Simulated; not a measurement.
# Fe(100) / 4.25 Å vacuum / Fe(100): current against voltage, part 2 of 2

How does Fe(100) / 4.25 Å vacuum / Fe(100) conduct as the bias rises, and where does the voltage fall?

unnamed code; plane-wave DFT, PBE, PAW files, collinear spin; density and current solved under bias between two reservoirs (Landauer), atoms on ideal sites; PAW set soft_1.

So far: The structure; The bias sweep.

### Step 2. The bias sweep (continued)

Open channels of the leads at 0 V, zone mean against energy, zero at the Fermi level:

| energy (eV) | channels left up | channels_left down | channels right up | channels_right down |
| --- | --- | --- | --- | --- |
| -0.288 | 2.21 | 1.30 | 2.21 | 1.30 |
| -0.252 | 2.19 | 1.07 | 2.19 | 1.07 |
| -0.216 | 2.17 | 1.03 | 2.17 | 1.03 |
| -0.180 | 2.19 | 1.01 | 2.19 | 1.01 |
| -0.144 | 2.21 | 1.03 | 2.21 | 1.03 |
| -0.108 | 2.01 | 0.969 | 2.01 | 0.969 |
| -0.072 | 1.99 | 0.949 | 1.99 | 0.949 |
| -0.036 | 2.01 | 0.949 | 2.01 | 0.949 |
| 0.000 | 2.01 | 0.990 | 2.01 | 0.990 |
| 0.036 | 2.01 | 0.949 | 2.01 | 0.949 |
| 0.072 | 1.79 | 0.949 | 1.79 | 0.949 |
| 0.108 | 1.59 | 0.806 | 1.59 | 0.806 |
| 0.144 | 1.34 | 0.806 | 1.34 | 0.806 |
| 0.180 | 1.28 | 0.806 | 1.28 | 0.806 |
| 0.216 | 1.24 | 0.847 | 1.24 | 0.847 |
| 0.252 | 1.16 | 0.867 | 1.16 | 0.867 |
| 0.288 | 1.14 | 0.888 | 1.14 | 0.888 |

Table of Hartree potential energy less that at 0 V, planar mean by z:

| z (Å) | 0.3 V (eV) | 0.6 V (eV) | 1 V (eV) | 1.5 V (eV) | 2 V (eV) |
| --- | --- | --- | --- | --- | --- |
| 0 | 0.0013 | 0.0038 | 0.0114 | 0.0204 | 0.028 |
| 5 | 0.138 | 0.277 | 0.467 | 0.703 | 0.938 |
| 10 | 0.150 | 0.300 | 0.505 | 0.759 | 1.01 |
| 15 | 0.145 | 0.290 | 0.489 | 0.739 | 0.985 |
| 20 | 0.141 | 0.278 | 0.456 | 0.694 | 0.923 |
| 25 | 0.134 | 0.258 | 0.434 | 0.650 | 0.835 |
| 30 | 0.112 | 0.244 | 0.424 | 0.671 | 0.950 |
| 35 | -0.114 | -0.229 | -0.399 | -0.636 | -0.843 |
| 40 | -0.134 | -0.272 | -0.462 | -0.690 | -0.918 |
| 45 | -0.141 | -0.282 | -0.470 | -0.704 | -0.935 |
| 50 | -0.146 | -0.292 | -0.482 | -0.723 | -0.965 |
| 55 | -0.149 | -0.297 | -0.491 | -0.735 | -0.981 |
| 60 | -0.115 | -0.228 | -0.374 | -0.558 | -0.744 |

Spin density in the ca plane at fractional y = 0.000, with atoms of Fe within 0.2 Å of it.

Values in e/Å³, 5 rows by 16 columns, each cell a mean:
```
0.5 0.0 1.6 0.3 0.1 1.7 0.1 0.2 1.8 0.1 0.4 2.0 0.1 0.0 0.0 0.0
0.0 0.0 0.1 0.0 0.0 0.1 0.0 0.0 0.1 0.0 0.0 0.1 0.0 0.0 0.0 0.0
0.0 0.0 0.0 0.0 0.0 0.0 0.0 0.0 0.0 0.0 0.0 0.0 0.0 0.0 0.0 0.0
0.1 0.0 0.3 0.0 0.0 0.3 0.0 0.0 0.3 0.0 0.1 0.3 0.0 0.0 0.0 0.0
0.8 0.1 2.5 0.5 0.1 2.7 0.2 0.3 2.8 0.1 0.7 3.1 0.1 0.0 0.0 0.0
```
Columns run along c (16.0 Å, from fractional 0.72 to 0.97 of the cell), rows up along a (2.9 Å). Atoms in or near the plane, at fractional coordinates: Fe at (0.76, 0.00), Fe at (0.80, 0.00), Fe at (0.85, 0.00), Fe at (0.89, 0.00).

ELF in the ca plane at fractional y = 0.000, with atoms of Fe within 0.2 Å of it. It is the smooth field of the valence electrons, not physical close to the nuclei.

Ten even steps from '0' (0.00) to '9' (0.88), each cell a mean:
```
62232368522323785223237842232478421110000000
32343233223422332234223322342233211110000000
23444321234432212344322123443221112110000000
34434433344344333433443334334433222110000000
23434322334343223444432233334322222110000000
22343222223432222244322222443222111110000000
42232256422322564233225632332356311110000000
72231389622313896223149952232499521110000000
```
Columns run along c (16.0 Å, from fractional 0.72 to 0.97 of the cell), rows up along a (2.9 Å). Atoms in or near the plane, at fractional coordinates: Fe at (0.76, 0.00), Fe at (0.80, 0.00), Fe at (0.85, 0.00), Fe at (0.89, 0.00).

Valence density in the ca plane at fractional y = 0.000, with atoms of Fe within 0.2 Å of it. It is the smooth field of the valence electrons, not physical close to the nuclei.

Ten steps, logarithmic in the rise over the least value, from '0' (0 e/Å³) to '9' (27 e/Å³), each cell a mean:
```
74111489731115897311258962112689620000000000
42111245421112554211125531111355310000000000
11111112111111221111112211111122100000000000
11111111111111111111111111111111000000000000
11111111111111111111111111111111100000000000
21111133211112332111123321111233200000000000
63111377621114775211147752112477510000000000
84111599841125997311269973112699720000000000
```
Columns run along c (16.0 Å, from fractional 0.72 to 0.97 of the cell), rows up along a (2.9 Å). Atoms in or near the plane, at fractional coordinates: Fe at (0.76, 0.00), Fe at (0.80, 0.00), Fe at (0.85, 0.00), Fe at (0.89, 0.00).

The biased cycles converged, and the potential of a lead differs from one period to the next by at most 50 meV, within some hundredths of an eV as wanted.

By hand: at 2 V the transmission averages 0.143 per spin between −V/2 and V/2, so I ≈ G0 T V = 7.748×10⁻⁵ S × 0.143 × 2 V = 2.2e-5 A, against 2.2e-5 A from the program's sum.

### Step 3. Slope of the curve

This step: plane-wave DFT, PBE, PAW files, collinear spin; density and current solved under bias between two reservoirs (Landauer), differences of the sweep; PAW set soft_1.

dI/dV by differences against bias:

| bias (V) | dI/dV by differences (G0 a cell) |
| --- | --- |
| 0.150 | 0.158 |
| 0.450 | 0.152 |
| 0.800 | 0.142 |
| 1.250 | 0.136 |
| 1.750 | 0.137 |

### Step 4. The same junction, with changed settings

A repeat with a deliberate mistake in the input, to see how the program answers it.

This step: plane-wave DFT, PBE, PAW files, collinear spin; density and current solved under bias between two reservoirs (Landauer), atoms on ideal sites; changed: basis.ecutrho_ratio = 0.

File input.yaml:

```yaml
crystal:
  lattice:
    - [2.8665, 0.0, 0.0]
    - [0.0, 2.8665, 0.0]
    - [0.0, 0.0, 64.114]
  atoms:
    - { symbol: Fe, position: [0.0, 0.0, 0.1091805222], spin: 3.0 }
    - { symbol: Fe, position: [0.5, 0.5, 0.1315352341], spin: 3.0 }
    - { symbol: Fe, position: [0.0, 0.0, 0.153889946], spin: 3.0 }
    - { symbol: Fe, position: [0.5, 0.5, 0.176244658], spin: 3.0 }
    - { symbol: Fe, position: [0.0, 0.0, 0.1985993699], spin: 3.0 }
    - { symbol: Fe, position: [0.5, 0.5, 0.2209540818], spin: 3.0 }
    - { symbol: Fe, position: [0.0, 0.0, 0.2433087937], spin: 3.0 }
    - { symbol: Fe, position: [0.5, 0.5, 0.2656635056], spin: 3.0 }
    - { symbol: Fe, position: [0.0, 0.0, 0.2880182175], spin: 3.0 }
    - { symbol: Fe, position: [0.5, 0.5, 0.3103729295], spin: 3.0 }
    - { symbol: Fe, position: [0.0, 0.0, 0.3327276414], spin: 3.0 }
    - { symbol: Fe, position: [0.5, 0.5, 0.3550823533], spin: 3.0 }
    - { symbol: Fe, position: [0.0, 0.0, 0.3774370652], spin: 3.0 }
    - { symbol: Fe, position: [0.5, 0.5, 0.3997917771], spin: 3.0 }
    - { symbol: Fe, position: [0.0, 0.0, 0.4221464891], spin: 3.0 }
    - { symbol: Fe, position: [0.5, 0.5, 0.444501201], spin: 3.0 }
    - { symbol: Fe, position: [0.0, 0.0, 0.4668559129], spin: 3.0 }
    - { symbol: Fe, position: [0.0, 0.0, 0.5331440871], spin: 3.0 }
    - { symbol: Fe, position: [0.5, 0.5, 0.555498799], spin: 3.0 }
    - { symbol: Fe, position: [0.0, 0.0, 0.5778535109], spin: 3.0 }
    - { symbol: Fe, position: [0.5, 0.5, 0.6002082229], spin: 3.0 }
    - { symbol: Fe, position: [0.0, 0.0, 0.6225629348], spin: 3.0 }
    - { symbol: Fe, position: [0.5, 0.5, 0.6449176467], spin: 3.0 }
    - { symbol: Fe, position: [0.0, 0.0, 0.6672723586], spin: 3.0 }
    - { symbol: Fe, position: [0.5, 0.5, 0.6896270705], spin: 3.0 }
    - { symbol: Fe, position: [0.0, 0.0, 0.7119817825], spin: 3.0 }
    - { symbol: Fe, position: [0.5, 0.5, 0.7343364944], spin: 3.0 }
    - { symbol: Fe, position: [0.0, 0.0, 0.7566912063], spin: 3.0 }
    - { symbol: Fe, position: [0.5, 0.5, 0.7790459182], spin: 3.0 }
    - { symbol: Fe, position: [0.0, 0.0, 0.8014006301], spin: 3.0 }
    - { symbol: Fe, position: [0.5, 0.5, 0.823755342], spin: 3.0 }
    - { symbol: Fe, position: [0.0, 0.0, 0.846110054], spin: 3.0 }
    - { symbol: Fe, position: [0.5, 0.5, 0.8684647659], spin: 3.0 }
    - { symbol: Fe, position: [0.0, 0.0, 0.8908194778], spin: 3.0 }
magnetization:
  spin_polarized: true
kpoints:
  mp_grid: { grid: [7, 7, 1] }
hamiltonian:
  xc: pbe
  pseudopotentials: { kind: paw, paw: { folder: soft_1 } }
scf:
  occupations: { method: fermi_dirac, width: 0.1 }
  max_iter: 80
output:
  current_voltage:
    leads: [[7, 9], [24, 26]]
    bias: [0.3, 0.6, 1.0, 1.5, 2.0]
    kmesh: [14, 14]
    de: 0.036
    electrode_ends: [16, 17]
  write_potential: true
  write_density: true
  volumetric_format: npy
basis:
  ecutrho_ratio: 0
```

Launch:

```
dft run input.yaml --threads 4 --pin off --max-ram 15360MiB --backend cpu --events-out ev --progress --plain --runs-dir out
```

Numbers of over 12 decimals in the logs are rounded to 6 here.

Output:

```text
Error: output.current_voltage with basis.ecutrho_ratio < 4 — the transmission solver reads the potential up to twice the cutoff's wavenumber; raise basis.ecutrho_ratio to 4 or more, or drop output.current_voltage
```

Run time: 0.02 s. Hardware: 4 threads of Arm Neoverse V1, shared host; peak memory 0.031 GiB.

The program refused the input before any cycle.

The program's message: “Error: output.current_voltage with basis.ecutrho_ratio < 4 — the transmission solver reads the potential up to twice the cutoff's wavenumber; raise basis.ecutrho_ratio to 4 or more, or drop output.cur …”

The change that led to it: basis.ecutrho_ratio = 0.

### Step 5. Summary of results

| Item | Value |
| --- | --- |
| conductance at 0 V | 1.6e14 S/m² |
| current density at 0.3 V | 4.48e13 A/m² |
| current density at 0.6 V | 8.78e13 A/m² |
| current density at 1 V | 1.42e14 A/m² |
| current density at 1.5 V | 2.06e14 A/m² |
| current density at 2 V | 2.70e14 A/m² |
| voltage drop at 2 V | 1.82 V |

What this shows: The junction passes 2.7e14 A/m² at 2 V and has a conductance of 1.6e14 S/m² at 0 V. With 0.17 G0 per surface cell the junction lies between tunnelling and contact. 90.9 % of the bias falls between the cuts in the two leads at 2 V, the rest at the reservoirs. I/V changes by a factor of 0.90 from 0.3 to 2 V: the curve is close to linear between these voltages. At such a bias the atoms are still frozen at their places and the functional is that of the ground state; both are approximations. On every other k-point the current differs by up to 8.7 % (at 1.5 V), a sign, though no proof, that the mesh serves. One magnetic start was tried, and the two spins conduct in parallel without mixing.

[Logs are printed without paths, hosts, clocks, repeated set-up lines and the standing remarks that a program may print on its own settings, such as how far it seeks lower states.]

[Hosts, paths, dates, database ids (printed as entryN), source tags and the programs' standing remarks are cut or masked in the printed files.]
